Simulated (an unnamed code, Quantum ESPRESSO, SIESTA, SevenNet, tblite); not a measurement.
**How stiff is random wurtzite alloy of AlN and GaN (72 atoms)? Programs compared**

Aim: pressure against volume for random wurtzite alloy of AlN and GaN (72 atoms), with plane waves as the reference.

Results are calculated, not measured.

### Step 1. The structure

The cell holds 72 atoms (18 Ga, 36 N and 18 Al), with edges of 9.45, 9.45 and 10.17 Å. Recipe: wurtzite AlN, 3 x 3 x 2 conventional cells, 18 of 36 Al sites given to Ga at random (x = 0.500), lattice by Vegard's rule (a = 3.151 Å, c = 5.083 Å); not relaxed, displaced by a Gaussian of 0.02 Å. Then the atoms were relaxed with SevenNet 0 in the fixed cell.

Bonds by pair of elements; cutoffs follow the first minimum of g(r), held within bounds set by covalent radii, and pairs that aren't listed don't count as bonded:

| pair A-B | cutoff (Å) | bonds | mean length (Å) | spread (Å) | shortest (Å) | B about A | A about B |
| --- | --- | --- | --- | --- | --- | --- | --- |
| N-Al | 2.33 | 72 | 1.90 | 0.007 | 1.88 | 2 | 4 |
| N-Ga | 2.38 | 72 | 1.95 | 0.01 | 1.93 | 2 | 4 |

### Step 2. The reference input

Quantum ESPRESSO 7.5: Kohn-Sham DFT, PBE, SSSP efficiency 1.3.0 pseudopotentials, plane waves. Its input, pw.in, for the unchanged cell:

```
&control
  calculation = 'scf'
  pseudo_dir = './pseudo'
  outdir = './tmp'
  disk_io = 'none'
  tprnfor = .true.
  tstress = .true.
/
&system
  ibrav = 0
  nat = 72
  ntyp = 3
  ecutwfc = 70
  ecutrho = 560
  nosym = .true.
  occupations = 'smearing'
  smearing = 'fd'
  degauss = 0.003675
/
&electrons
  conv_thr = 3.6e-07
  electron_maxstep = 100
  mixing_beta = 0.4
  mixing_mode = 'plain'
  diagonalization = 'david'
/
ATOMIC_SPECIES
Ga 69.723 Ga.upf
N 14.007 N.upf
Al 26.982 Al.upf
CELL_PARAMETERS angstrom
9.45150 0.00000 0.00000
-4.72575 8.18524 0.00000
0.00000 0.00000 10.16700
ATOMIC_POSITIONS crystal
Ga 0.00354 0.00374 0.00127
N 0.11590 0.23067 0.06070
Al 0.11378 0.22471 0.24745
N 0.00724 0.00495 0.30541
[... 66 atom lines left out ...]
Ga 0.77880 0.88799 0.74934
N 0.66312 0.66081 0.80660
K_POINTS gamma
```

```console
$ OMP_NUM_THREADS=1 mpirun -np 2 pw.x -in pw.in > output.txt
```

The job ended after 7.5 min (2 MPI ranks of Arm Neoverse V2, shared host; peak memory 3 GiB; 15 min of CPU time).

It converged with an r.m.s. force component of 0.052 eV/Å and a pressure of 4.8 GPa.

### Step 3. The levels

Every level solves the same cells as single points. CPU time is summed over a level's finished runs, on a host shared with the other runs, so it is rough; the force column is the median over cells of the r.m.s. difference of force components from the reference.

| level | basis or training data | k-points | runs finished | CPU time | peak memory (GiB) | force difference (meV/Å) |
| --- | --- | --- | --- | --- | --- | --- |
| QE, PBE | plane waves, SSSP efficiency, 70/560 Ry | Γ | 3 of 3 | 45 min | 3.0 | reference |
| SIESTA DZP, PBE | DZP orbitals, shift 0.01 Ry, mesh 500 Ry | Γ | 3 of 3 | - | - | 57 |
| tblite GFN1-xTB | tight binding with its own dispersion term | Γ | 3 of 3 | - | - | 224 |
| SevenNet 0 | trained on PBE(+U) plane-wave data | - | 3 of 3 | - | - | 49 |
| SevenNet l3i5 | trained on PBE(+U) plane-wave data | - | 3 of 3 | - | - | 52 |

The reference's own r.m.s. force component runs from 50 to 52 meV/Å over these cells. SevenNet 0 relaxed the atoms, so in the cells that it relaxed its own forces are small, and its entry isn't an independent test there.

### Step 4. Pressure against volume

The cell is scaled evenly, and at each volume SevenNet 0 relaxes the atoms again before the single points. The unchanged volume is 10.924 Å³ an atom. Pressures in GPa:

| level | -3 % | 0 | +3 % |
| --- | --- | --- | --- |
| QE, PBE | 11.40 | 4.75 | -0.97 |
| SIESTA DZP, PBE | 13.58 | 6.87 | 1.14 |
| tblite GFN1-xTB | 27.17 | 21.04 | 15.77 |
| SevenNet 0 | 10.58 | 4.02 | -1.66 |
| SevenNet l3i5 | 10.66 | 4.18 | -1.32 |

Energy less that of the unchanged cell at the same level, in meV an atom:

| level | -3 % | +3 % |
| --- | --- | --- |
| QE, PBE | 17.00 | -4.39 |
| SIESTA DZP, PBE | 20.70 | -8.01 |
| tblite GFN1-xTB | 49.13 | -37.59 |
| SevenNet 0 | 14.75 | -2.29 |
| SevenNet l3i5 | 15.00 | -2.80 |

### Step 5. Moduli

From the three volumes nearest the unchanged one: B from the slope of pressure against ln V and from the curvature of the energy, the pressure that the slope of the energy implies, and the volume change at which the printed pressure crosses zero (a dash if it doesn't within the range).

| level | B from pressures (GPa) | B from energies (GPa) | printed pressure (GPa) | pressure from energies (GPa) | zero pressure at (%) |
| --- | --- | --- | --- | --- | --- |
| QE, PBE | 206.2 | 205.5 | 4.75 | 5.23 | +2.5 |
| SIESTA DZP, PBE | 207.3 | 206.8 | 6.87 | 7.02 | - |
| tblite GFN1-xTB | 190.1 | 188.1 | 21.04 | 21.20 | - |
| SevenNet 0 | 203.9 | 203.1 | 4.02 | 4.16 | +2.1 |
| SevenNet l3i5 | 199.6 | 198.8 | 4.18 | 4.35 | +2.3 |

As a check by hand on the reference: from -3 to +3 % the pressure falls by 12.37 GPa while ln V grows by 0.0600, a ratio of 206.2 GPa.

Gap between the highest filled and the lowest empty level on the runs' k-points, in eV:

| level | -3 % | 0 | +3 % |
| --- | --- | --- | --- |
| QE, PBE | 3.18 | 2.95 | 2.73 |
| SIESTA DZP, PBE | 3.25 | 3.01 | 2.78 |

### Step 6. Findings

The plane-wave reference (PBE) gives a bulk modulus of 206.2 GPa from its pressures, at a volume where its pressure is 4.75 GPa; that pressure crosses zero at +2.5 %. Other programs at PBE: SIESTA DZP, PBE 207.3 GPa (+1 %); its pressure lies +2.12 GPa from the reference's. Learned potentials: SevenNet 0 203.9 GPa (-1 %) and SevenNet l3i5 199.6 GPa (-3 %); their pressures lie -0.74 to -0.57 GPa from the reference's.

Tight binding: tblite GFN1-xTB 190.1 GPa (-8 %); its pressure lies +16.29 GPa from the reference's. The moduli are read at one volume but at unlike pressures, and a cell under tension is as a rule softer than one under compression. All slopes lie within 8 % of the reference's, while the pressures at one volume spread over 17.0 GPa, so the levels would settle at unlike volumes. Moduli from the energies run from 188 to 207 GPa, within 10 % of those from pressures. The reference's gap falls as the cell grows, from 3.18 eV at -3 % to 2.73 eV at +3 %.

Caveats: The atoms follow SevenNet 0, not each level's own minimum, so these moduli only approach relaxed ones and hang on that choice. Three points at finite strain give rough moduli, at the given volume rather than at zero pressure. Pressures at a fixed plane-wave cutoff or in a small atom-centred basis hold some basis error. The reference samples only Γ, in a cell whose shortest periodic width is 8 Å. The reference isn't exact: its cutoffs and mesh weren't converged further here. SIESTA's automatically made basis is far from complete, and its potentials were converted by us (checked for H, C, O, Si, Ge and Ca alone). The learned potentials mimic data converged in k, so the sampling error of the reference's coarse mesh counts against them here, while programs on the same mesh share it. Spin–orbit coupling is left out. Where levels are smeared, the DFT runs use Fermi–Dirac occupations at 580 K (0.05 eV), and energies are free energies.

[Logs are printed without paths, hosts, clocks, repeated set-up lines and the standing remarks that a program may print on its own settings, such as how far it seeks lower states.]

[Hosts, paths, dates, database ids (printed as entryN), source tags and the programs' standing remarks are cut or masked in the printed files.]
